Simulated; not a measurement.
# What other settings do to the phonons of ZrTeSe monolayer, Janus

Which inputs matter for the phonons of ZrTeSe monolayer, Janus, and which break the run?

Main program and level: unnamed code; DFT PBE, scalar-relativistic, plane waves, PAW.

## (1) The structure

The cell holds 3 atoms: 1 Zr, 1 Se and 1 Te. Cell: a = 3.890 Å, b = 3.890 Å, c = 30.000 Å, α = 90.0°, β = 90.0°, γ = 120.0°. Vacuum lies along c.

## (2) Zone-centre response

The cell comes from relaxations at this level that are not shown. The zone centre comes first: it holds the modes that light can see, as far as symmetry allows. No field response is asked, since the mesh shows no gap.

Input file input.yaml:

```yaml
crystal:
  lattice:
    - [3.8904853161, 0.0, 0.0]
    - [-1.945242658, 3.3692591168, 0.0]
    - [0.0, 0.0, 30.0]
  atoms:
    - { symbol: Zr, position: [0.0, 0.0, 0.3367333867] }
    - { symbol: Se, position: [0.3333333333, 0.6666666667, 0.3860326785] }
    - { symbol: Te, position: [0.6666666667, 0.3333333333, 0.2739006014] }
  periodic: [true, true, false]
kpoints:
  mp_grid: { grid: [12, 12, 1] }
hamiltonian:
  xc: pbe
scf:
  occupations: { method: methfessel_paxton, width: 0.15 }
output:
  eigenvalues: true
phonons:
  method: dfpt
```

On the command line:

```
dft run input.yaml --threads 8 --pin off --max-ram 14336MiB --backend cpu --events-out ev --progress --plain --runs-dir out
```

Numbers of over 12 decimals in the logs are rounded to 6 here.

The program printed:

```text
Engine: dft, aarch64-unknown-linux-gnu
Pseudopotentials: kind: paw
Pseudopotential: Zr, paw, valence charge 12, recommended cutoff 420 eV (normal), Zr.paw
Pseudopotential: Se, paw, valence charge 16, recommended cutoff 420 eV (normal), Se.paw
Pseudopotential: Te, paw, valence charge 16, recommended cutoff 420 eV (normal), Te.paw
Functional definition: PBE
  parameter kappa = 0.804
  parameter beta = 0.066725
  exchange = pbe_x(kappa = kappa, mu = beta*pi^2/3)
  correlation = pbe_c(beta = beta)
Crystal: 3 atoms, lattice volume = 393.242 Å³
Basis set: ecut = 420 eV, 7805 PW (Γ), exchange–correlation on 54×54×432 points (8 copies of the dense FFT grid, shifted against one another)
Bands: 27, of which v1, the nominal top of the filled ones, is band 22 counted from 1 (21 counted from 0)
Symmetry: 6 space group operations
k-points: 43 of 144 (irreducible under 2 space group operations, time reversal used)
Non-local potential: Zr, projectors of the file, l = 0: 3, l = 1: 2, l = 2: 2, l = 3: 2
Non-local potential: Se, projectors of the file, l = 0: 2, l = 1: 2, l = 2: 3, l = 3: 1
Non-local potential: Te, projectors of the file, l = 0: 2, l = 1: 2, l = 2: 2, l = 3: 2
PAW form: soft (Blöchl's): semilocal exchange-correlation on the pseudo side does not see the compensation charge
PAW one-centre angular grid: Zr, 590 points (default); XC on 64 Gauss nodes
PAW one-centre angular grid: Se, 590 points (default); XC on 64 Gauss nodes
PAW one-centre angular grid: Te, 590 points (default); XC on 64 Gauss nodes
Initial density: superposition of atomic densities (neutral atoms: chi_scale 0, normalization atom), corrected by the library's trained network
Initial wavefunctions: pseudopotential atomic-orbital guess
Functional: x = pbe(κ = 0.804, μ = 0.219515), c = pbe(β = 0.066725)
SCF iter   1: F=—  HF=-16636.243959 eV  |F-HF|=—  |Δ(HF+E_count)|=         —  Δρ=1.36e-3  dr2=9.01e-2  ethr=1.77e-3  ⟨swp⟩=10.5  Hψ=6953  notcnv=0
preconditioner: auto → LDOS  [insulator: Δε(μ)=0.239 eV  Ē_g=7.233 eV  σ=0.150 eV  W_gap=0.68  n_scr=36 (ndim 8)  ℏωp=7.5 eV  f_vac=0.759  D(μ)=0.57/eV (n_scr^D=4)  ε∞_Penn≈2.1  β→1.0]
SCF iter   2: F=—  HF=-16636.303241 eV  |F-HF|=—  |Δ(HF+E_count)|=   5.93e-2  S|Δr|=    0.00e0  Δρ=3.60e-3  dr2=7.67e-1  ethr=2.05e-4  ⟨swp⟩=3.9  Hψ=2862  notcnv=0  defer=8  recentre
SCF iter   3: F=—  HF=-16636.237357 eV  |F-HF|=—  |Δ(HF+E_count)|=   6.59e-2  S|Δr|=    0.00e0  Δρ=5.34e-4  dr2=8.47e-3  ethr=2.05e-4  ⟨swp⟩=2.8  Hψ=1687  notcnv=0  defer=8
SCF iter   4: F=—  HF=-16636.237831 eV  |F-HF|=—  |Δ(HF+E_count)|=   4.74e-4  S|Δr|=    0.00e0  Δρ=3.31e-4  dr2=6.96e-4  ethr=1.93e-5  ⟨swp⟩=2.2  Hψ=2141  notcnv=0
SCF iter   5: F=—  HF=-16636.237695 eV  |F-HF|=—  |Δ(HF+E_count)|=   1.36e-4  S|Δr|=    0.00e0  Δρ=1.23e-4  dr2=7.33e-5  ethr=1.58e-6  ⟨swp⟩=2.6  Hψ=1938  notcnv=0
SCF iter   6: F=—  HF=-16636.237701 eV  |F-HF|=—  |Δ(HF+E_count)|=   5.67e-6  S|Δr|=    0.00e0  Δρ=4.57e-5  dr2=1.54e-5  ethr=1.67e-7  ⟨swp⟩=2.9  Hψ=2279  notcnv=0
SCF iter   7: F=—  HF=-16636.237698 eV  |F-HF|=—  |Δ(HF+E_count)|=   2.35e-6  S|Δr|=    0.00e0  Δρ=1.99e-5  dr2=2.92e-6  ethr=3.51e-8  ⟨swp⟩=3.3  Hψ=2581  notcnv=0
SCF iter   8: F=—  HF=-16636.237777 eV  |F-HF|=—  |Δ(HF+E_count)|=   7.85e-5  S|Δr|=    0.00e0  Δρ=5.47e-6  dr2=3.05e-7  ethr=6.64e-9  ⟨swp⟩=2.9  Hψ=2175  notcnv=0
SCF iter   9: F=—  HF=-16636.237777 eV  |F-HF|=—  |Δ(HF+E_count)|=   1.76e-8  S|Δr|=    0.00e0  Δρ=2.20e-6  dr2=2.41e-8  ethr=6.94e-10  ⟨swp⟩=3.4  Hψ=2048  notcnv=0
SCF iter  10: F=—  HF=-16636.237777 eV  |F-HF|=—  |Δ(HF+E_count)|=   2.90e-9  S|Δr|=    0.00e0  Δρ=5.01e-7  dr2=1.50e-9  ethr=5.49e-11  ⟨swp⟩=2.8  Hψ=2106  notcnv=0
SCF iter  11: F=—  HF=-16636.237777 eV  |F-HF|=—  |Δ(HF+E_count)|=   2.46e-9  S|Δr|=    0.00e0  Δρ=9.59e-8  dr2=1.80e-10  ethr=3.40e-12  ⟨swp⟩=3.0  Hψ=2426  notcnv=0
SCF iter  12: F=—  HF=-16636.237777 eV  |F-HF|=—  |Δ(HF+E_count)|=  2.58e-10  S|Δr|=    0.00e0  Δρ=4.17e-8  dr2=1.76e-11  ethr=1.00e-12  ⟨swp⟩=2.3  Hψ=1522  notcnv=0
SCF iter  13: F=-16636.237777 eV  HF=-16636.237777 eV  |F-HF|=1.27e-10  |Δ(HF+E_count)|=  2.98e-10  S|Δr|=    0.00e0  Δρ=1.40e-8  dr2=1.71e-12  ethr=1.00e-12  ⟨swp⟩=13.3  Hψ=7408  notcnv=0
SCF 1 converged in 13 iterations: F = -16636.237777 eV  dr2 = 1.71e-12
  greatest PAW one-centre occupation: 1.000 electrons in one spin orbital (limit 2), on the Se atom at site 1 (counted from 0), in its partial waves of l = 2
DFPT response loops at Γ: preconditioner auto → none (partly filled bands, converged f_vac=0.759); β = 0.50; Broyden in place of MSR1
SCF converged after 13 iterations
Stability not checked: this state was not tested for a lower state beside it, because cold or Methfessel-Paxton smearing, or corrected tetrahedra, fill the levels in a way that the test cannot read (fill_not_monotonic; see scf.lower_state_search)
Free energy (F): -16636.237777 eV
Harris-Foulkes:  -16636.237777 eV  (|F-HF|=1.27e-10)
Internal energy: -16636.238080 eV  (E = F + TS)
E sigma→0 (E₀):  -16636.237853 eV
Entropy (-TS):   0.000303 eV (0.101 meV/atom)
Fermi energy:    -4.900146 eV
Step filling:    the computed levels leave a gap of 0.0000 eV = 0.0 smearing widths at the electron count; against every level under it full and every level over it empty, smearing changes F+E_penalty+E_count by -0.504 meV and its σ→0 estimate by -0.580 meV
--- Per-component energies (eV) ---
  E_band       = -1398.429345
  E_kinetic    = 630.738779
  E_local      = -81295.962452  (includes V_loc(G=0)·N_el)
  E_nonlocal   = -827.391026
  E_hartree    = 40364.067209
  E_xc         = -390.291489
  E_vxc        = -393.302765  (∫ρ·V_xc dr)
  E_paw        = -9527.151930  (= ΣΔE_a)
  E_vpaw       = -240.645582  (= ΣTr[D̂ρ^β])
  E_aug_tail   = -0.000750  (compensation charges beyond the density's cutoff)
  E_ewald      = 34409.753578
  E_smearing   = 0.000303  (= −TS)
  E_closure    = -0.000000  (closes the sum)
  Σ components = -16636.237777   (vs F -16636.237777, Δ=0.00e0)
--- Band table (eV; the first three rows and the last of 43) ---
  k-point 0: bands = [... 18 lower, -7.7174, -6.5104, -4.7035, -4.7035, -4.2688, -4.2688, -3.7576, -1.1575, ... 1 higher]
  k-point 1: bands = [... 18 lower, -7.6953, -6.3447, -5.4013, -5.0647, -4.1638, -3.8944, -3.5372, -1.4996, ... 1 higher]
  k-point 2: bands = [... 18 lower, -7.6478, -6.5504, -6.0426, -5.4879, -4.2935, -3.4525, -3.2594, -1.9248, ... 1 higher]
  k-point 42: bands = [... 18 lower, -8.0068, -7.5759, -7.2658, -6.6843, -3.8484, -3.3475, -2.7461, -1.8124, ... 1 higher]
--- Phonons (Γ-DFPT): 6 representative perturbations + reference, on 43 of 144 k-points (Σ response iterations 27) ---
  k mesh reduced under 2 symmetry operations, with k and −k counted as one. Each operation leaves every solved perturbation unchanged. A smaller set is not used because it would not reduce the number of displacements times k-points to solve
  ASR residual: 5.235e-5 → 0.000e0 eV/Å²; symmetrization residual: 5.247e-5 eV/Å²
  ASR residual per site (eV/Å²): 4.19e-5 1.06e-5 5.24e-5
  Γ frequencies (cm⁻¹): 0.00 0.00 0.00 93.27 93.27 141.73 141.73 155.40 236.10
  non-analytic LO–TO correction: not included (Born effective charges unavailable; polar crystals: no LO–TO splitting at Γ)
```

Wall time 48 s (8 threads of Arm Neoverse V2, shared host); peak memory 2.3 GiB.

Numbers from this step:

| Property | Result |
| --- | --- |
| gap on the k-mesh | 0 eV |
| sum-rule residual before enforcement | 5.24e-5 eV/Å² |
| point group | 3m |
| area per atom | 4.369 Å² |
| highest optical mode at the zone centre (no LO-TO term) | 236.1 cm⁻¹ |
| lowest optical zone-centre mode | 93.27 cm⁻¹ |

Patterns of degenerate modes are one choice out of their space. The modes at Γ (shares of kinetic energy by element, %):

| mode | frequency (cm⁻¹) | symmetry | Zr % | Se % | Te % |
| --- | --- | --- | --- | --- | --- |
| 1 | 0.0 | acoustic | 31 | 27 | 43 |
| 2 | 0.0 | acoustic | 31 | 27 | 43 |
| 3 | 0.0 | acoustic | 31 | 27 | 43 |
| 4 | 93.3 | E | 36 | 9 | 55 |
| 5 | 93.3 | E | 36 | 9 | 55 |
| 6 | 141.7 | E | 34 | 64 | 2 |
| 7 | 141.7 | E | 34 | 64 | 2 |
| 8 | 155.4 | A1 | 2 | 50 | 47 |
| 9 | 236.1 | A1 | 67 | 23 | 10 |

Displacements in mode 5 (93.3 cm⁻¹), the largest set to 1:
```
Zr1  0.00 -0.95  0.00
Se2  0.00 -0.52  0.00
Te3  0.00  1.00  0.00
```

Displacements in mode 9 (236.1 cm⁻¹), the largest set to 1:
```
Zr1  0.00  0.00  1.00
Se2  0.00  0.00 -0.64
Te3  0.00  0.00 -0.32
```

Before it was imposed, the acoustic sum rule was missed by 5.2e-5 eV/Å². Small misses are needed for a sound result but don't prove that mesh and cutoff are converged. The lowest optical mode is real, 93.3 cm⁻¹.

## (3) Response at finite wavevector

Stability and thermal properties need the whole zone. Linear response on a 3×3×1 q mesh gives force constants as far as a supercell of that size would.

Edit input.yaml of step 2 so:

```diff
@@ -20 +20,10 @@
   method: dfpt
+  qmesh: [3, 3, 1]
+  temperatures: { t_max: 1000, t_step: 50 }
+  qpath:
+    path:
+      - [0.0, 0.0, 0.0]
+      - [0.5, 0.0, 0.0]
+      - [0.33333333, 0.33333333, 0.0]
+      - [0.0, 0.0, 0.0]
+    npoints: 10
```

The program printed:

```text
[...]
Crystal: 3 atoms, lattice volume = 393.242 Å³
Basis set: ecut = 420 eV, 7805 PW (Γ), exchange–correlation on 54×54×432 points (8 copies of the dense FFT grid, shifted against one another)
Bands: 27, of which v1, the nominal top of the filled ones, is band 22 counted from 1 (21 counted from 0)
Symmetry: 6 space group operations
k-points: 19 of 144 (time reversal used)
[...]
SCF iter   1: F=—  HF=-16636.244549 eV  |F-HF|=—  |Δ(HF+E_count)|=         —  Δρ=1.36e-3  dr2=8.81e-2  ethr=1.77e-3  ⟨swp⟩=10.6  Hψ=3053  notcnv=0
[...]
SCF iter  13: F=-16636.237777 eV  HF=-16636.237777 eV  |F-HF|=0.00e0  |Δ(HF+E_count)|=  1.02e-10  S|Δr|=    0.00e0  Δρ=1.28e-8  dr2=1.22e-12  ethr=1.00e-12  ⟨swp⟩=7.1  Hψ=2331  notcnv=0
SCF 1 converged in 13 iterations: F = -16636.237777 eV  dr2 = 1.22e-12
[...]
phonons: the bands overlap, so this run is a metal and interpolates without the dipole-dipole term. If the crystal is really an insulator or semiconductor, its LO-TO splitting is missing
NSCF: frozen V_eff on 19 k-points
[...]
DFPT response loops at q = (0, 0, 0) (fractional): preconditioner auto → none (partly filled bands, converged f_vac=0.759); β = 0.50; Broyden in place of MSR1
[...]
SCF converged after 13 iterations
[...]
Free energy (F): -16636.237777 eV
[...]
Internal energy: -16636.238080 eV  (E = F + TS)
E sigma→0 (E₀):  -16636.237853 eV
Entropy (-TS):   0.000303 eV (0.101 meV/atom)
Fermi energy:    -4.900146 eV
[...]
--- Band table (eV; the first three rows and the last of 19) ---
  k-point 0: bands = [... 18 lower, -7.7174, -6.5104, -4.7035, -4.7035, -4.2688, -4.2688, -3.7576, -1.1575, ... 1 higher]
  k-point 1: bands = [... 18 lower, -7.6953, -6.3447, -5.4013, -5.0647, -4.1638, -3.8944, -3.5372, -1.4996, ... 1 higher]
  k-point 2: bands = [... 18 lower, -7.6478, -6.5504, -6.0426, -5.4879, -4.2935, -3.4525, -3.2594, -1.9248, ... 1 higher]
  k-point 18: bands = [... 18 lower, -8.4647, -7.4167, -7.3578, -7.1088, -3.5273, -3.2424, -3.0671, -1.5592, ... 1 higher]
--- Phonons (Γ-DFPT): 6 representative perturbations + reference (Σ response iterations 27) ---
  ASR residual: 7.348e-5 → 0.000e0 eV/Å²; symmetrization residual: 4.001e-5 eV/Å²
  ASR residual per site (eV/Å²): 7.35e-5 2.45e-5 6.97e-5
  Γ frequencies (cm⁻¹): 0.00 0.00 0.00 93.27 93.27 141.73 141.73 155.40 236.10
--- Phonons (arbitrary-q DFPT): 3 irreducible q on the 3×3×1 mesh ---
  q = [0.0000, 0.0000, 0.0000] (star 1, of the zone-centre solve; hermiticity 6.29e-6, symmetrization 7.28e-11): -0.00 -0.00 0.00 93.27 93.27 141.73 141.73 155.40 236.10
  q = [0.0000, 0.3333, 0.0000] (star 6, 9 solved perturbations on 78 of 144 k-point pairs; hermiticity 7.83e-6, symmetrization 1.49e-9): 46.69 65.14 84.34 97.88 130.45 136.88 151.64 179.53 222.51
  q = [0.3333, 0.3333, 0.0000] (star 2, 6 solved perturbations in 327 linear systems a pass and spin channel, the states on 78 of 144 k-point pairs; hermiticity 3.96e-6, symmetrization 2.74e-6): 60.70 98.77 105.13 120.36 132.03 140.90 171.13 186.87 207.04
  sum rule: each row above includes the acoustic sum rule's correction from the zone centre's row sums; it moved no ω² by more than (0.47 cm⁻¹)²
  mesh force constants: q→R imaginary residual 0.00e0; ASR residual 7.348e-5 → 0.000e0 eV/Å²; symmetrization residual 7.105e-15 eV/Å²
  interpolated dispersion: 31 rows × 9 modes
  density of states and harmonic sums: on the 18×18×1 q-mesh, interpolated from the force constants of a 3×3×1 supercell (no non-analytic term)
  largest difference from the sums on the solved wave vectors: F 1.00e-1 eV, S 1.27e-4 and C_V 2.63e-5 eV/K
  zero-point energy: 0.069162 eV/cell   skipped modes (ω ≤ 0): 4, of them read as no rigid motion or as one in doubt: 1 (1.852e-2 modes/cell left out, lowest -3.31 cm⁻¹)   left out of the sums: 3.09e-3 of the cell's modes: C_V's classical limit lies that fraction below 3 k_B per atom; for a crystal, a wire or a layer, F and S can be off by more, and a phonons.interpolated_qmesh denser along its periods is the remedy for the sampling
```

It took 3.3 min on 8 threads; peak memory 2.8 GiB; 25 min of CPU time.

Numbers from this step:

```yaml
sum_rule_residual_before_enforcement: 7.35e-5 eV/Å²
lowest_frequency_on_the_path: -3.617 cm⁻¹
highest_frequency_on_the_path_or_at_a_solved_wavevector: 236.1 cm⁻¹
lowest_mode_on_the_q_mesh_acoustic_modes_at_gamma_apart: 46.69 cm⁻¹
```

Frequencies (cm⁻¹) solved at each irreducible wavevector; negative means imaginary. Frequencies by wavevector, by row:

| q in reciprocal lattice units | star | mode 1 | mode 2 | mode 3 | mode 4 | mode 5 | mode 6 | mode 7 | mode 8 | mode 9 |
| --- | --- | --- | --- | --- | --- | --- | --- | --- | --- | --- |
| 0 0 0 | 1 | 0 | 0 | 0 | 93.3 | 93.3 | 141.7 | 141.7 | 155.4 | 236.1 |
| 0 0.3333 0 | 6 | 46.7 | 65.1 | 84.3 | 97.9 | 130.4 | 136.9 | 151.6 | 179.5 | 222.5 |
| 0.3333 0.3333 0 | 2 | 60.7 | 98.8 | 105.1 | 120.4 | 132 | 140.9 | 171.1 | 186.9 | 207 |

Symmetry leaves 3 wavevectors to solve. The lowest mode among them, the acoustic zeros apart, lies at q = (0, 0.333, 0) and is real, 46.7 cm⁻¹.

## (4) Test: SCF threshold 1e-05 eV

The change under test: SCF threshold 1e-05 eV. Left out, the threshold of a response run is 1e-10 eV or tighter, since second derivatives need a tighter ground state than energies do; the typed value is looser. Against the base run the input also has a 2×2×1 q mesh and a cap on SCF iterations.

Edit input.yaml of step 3 so:

```diff
@@ -16,2 +16,4 @@
   occupations: { method: methfessel_paxton, width: 0.15 }
+  max_iter: 70
+  convergence: { dr2_threshold: 1.0e-05 }
 output:
@@ -20,3 +22,3 @@
   method: dfpt
-  qmesh: [3, 3, 1]
+  qmesh: [2, 2, 1]
   temperatures: { t_max: 1000, t_step: 50 }
```

The program printed:

```text
[...]
Crystal: 3 atoms, lattice volume = 393.242 Å³
Basis set: ecut = 420 eV, 7805 PW (Γ), exchange–correlation on 54×54×432 points (8 copies of the dense FFT grid, shifted against one another)
Bands: 27, of which v1, the nominal top of the filled ones, is band 22 counted from 1 (21 counted from 0)
Symmetry: 6 space group operations
k-points: 19 of 144 (time reversal used)
[...]
SCF iter   1: F=—  HF=-16636.244549 eV  |F-HF|=—  |Δ(HF+E_count)|=         —  Δρ=1.36e-3  dr2=8.81e-2  ethr=1.77e-3  ⟨swp⟩=10.6  Hψ=3053  notcnv=0
[...]
SCF iter   7: F=-16636.237776 eV  HF=-16636.237777 eV  |F-HF|=9.03e-7  |Δ(HF+E_count)|=   2.13e-6  S|Δr|=    0.00e0  Δρ=1.48e-5  dr2=1.36e-6  ethr=1.90e-8  ⟨swp⟩=12.8  Hψ=4528  notcnv=0
SCF 1 converged in 7 iterations: F = -16636.237776 eV  dr2 = 1.36e-6
[...]
SCF converged after 7 iterations
[...]
an eigenvalue changed by more than its tolerance at an iteration that met the thresholds in force, so the SCF went on 1 time: the last check found none over its tolerance
Free energy (F): -16636.237776 eV
[...]
Internal energy: -16636.238079 eV  (E = F + TS)
E sigma→0 (E₀):  -16636.237852 eV
Entropy (-TS):   0.000303 eV (0.101 meV/atom)
Fermi energy:    -4.900347 eV
[...]
--- Band table (eV; the first three rows and the last of 19) ---
  k-point 0: bands = [... 18 lower, -7.7176, -6.5104, -4.7035, -4.7035, -4.2691, -4.2691, -3.7577, -1.1575, ... 1 higher]
  k-point 1: bands = [... 18 lower, -7.6955, -6.3447, -5.4014, -5.0648, -4.1641, -3.8946, -3.5374, -1.4997, ... 1 higher]
  k-point 2: bands = [... 18 lower, -7.6480, -6.5506, -6.0425, -5.4880, -4.2938, -3.4527, -3.2596, -1.9250, ... 1 higher]
  k-point 18: bands = [... 18 lower, -8.4648, -7.4169, -7.3579, -7.1088, -3.5276, -3.2426, -3.0673, -1.5595, ... 1 higher]
[...]
ASR residual: 2.235e-2 → 0.000e0 eV/Å²; symmetrization residual: 5.224e-7 eV/Å²
  ASR residual per site (eV/Å²): 8.11e-3 4.80e-4 2.23e-2
  Γ frequencies (cm⁻¹): 0.00 0.00 0.00 93.27 93.27 141.73 141.73 155.39 236.09
--- Phonons (arbitrary-q DFPT): 2 irreducible q on the 2×2×1 mesh ---
[...]
interpolated dispersion: 31 rows × 9 modes
[...]
zero-point energy: 0.067593 eV/cell   skipped modes (ω ≤ 0): 3   left out of the sums: 1.03e-3 of the cell's modes: C_V's classical limit lies that fraction below 3 k_B per atom; for a crystal, a wire or a layer, F and S can be off by more, and a phonons.interpolated_qmesh denser along its periods is the remedy for the sampling
```

It took 98 s on 8 threads; peak memory 2.2 GiB; 12 min of CPU time.

This step gave:

| Property | Result |
| --- | --- |
| sum-rule residual before enforcement | 0.02235 eV/Å² |
| lowest frequency on the path | 0 cm⁻¹ |
| mean frequency | 121.2 cm⁻¹ |
| lowest mode on the q mesh (acoustic modes at Γ apart) | 51.95 cm⁻¹ |
| zero-point energy per atom | 22.53 meV |
| heat capacity at 300 K | 24.12 J/(mol atoms K) |
| vibrational entropy at 300 K | 41.54 J/(mol atoms K) |

Frequencies (cm⁻¹) solved at each irreducible wavevector; negative means imaginary. Frequencies by wavevector, by row:

| q in reciprocal lattice units | star | mode 1 | mode 2 | mode 3 | mode 4 | mode 5 | mode 6 | mode 7 | mode 8 | mode 9 |
| --- | --- | --- | --- | --- | --- | --- | --- | --- | --- | --- |
| 0 0 0 | 1 | 0 | 0 | 0 | 93.3 | 93.3 | 141.7 | 141.7 | 155.4 | 236.1 |
| 0 -0.5 0 | 3 | 52 | 62.4 | 80.1 | 107.7 | 131.4 | 132.4 | 145.2 | 173.2 | 226 |

Patterns of degenerate modes are one choice out of their space. The modes at Γ (shares of kinetic energy by element, %):

(Unchanged from step 2.)

With SCF threshold 1e-05 eV the modes at Γ move by less than 0.1 cm⁻¹.

(Part 1 of 2 ends here.)

[Logs are printed without paths, hosts, clocks, repeated set-up lines and the standing remarks that a program may print on its own settings, such as how far it seeks lower states.]

[Hosts, paths, dates, database ids (printed as entryN), source tags and the programs' standing remarks are cut or masked in the printed files.]
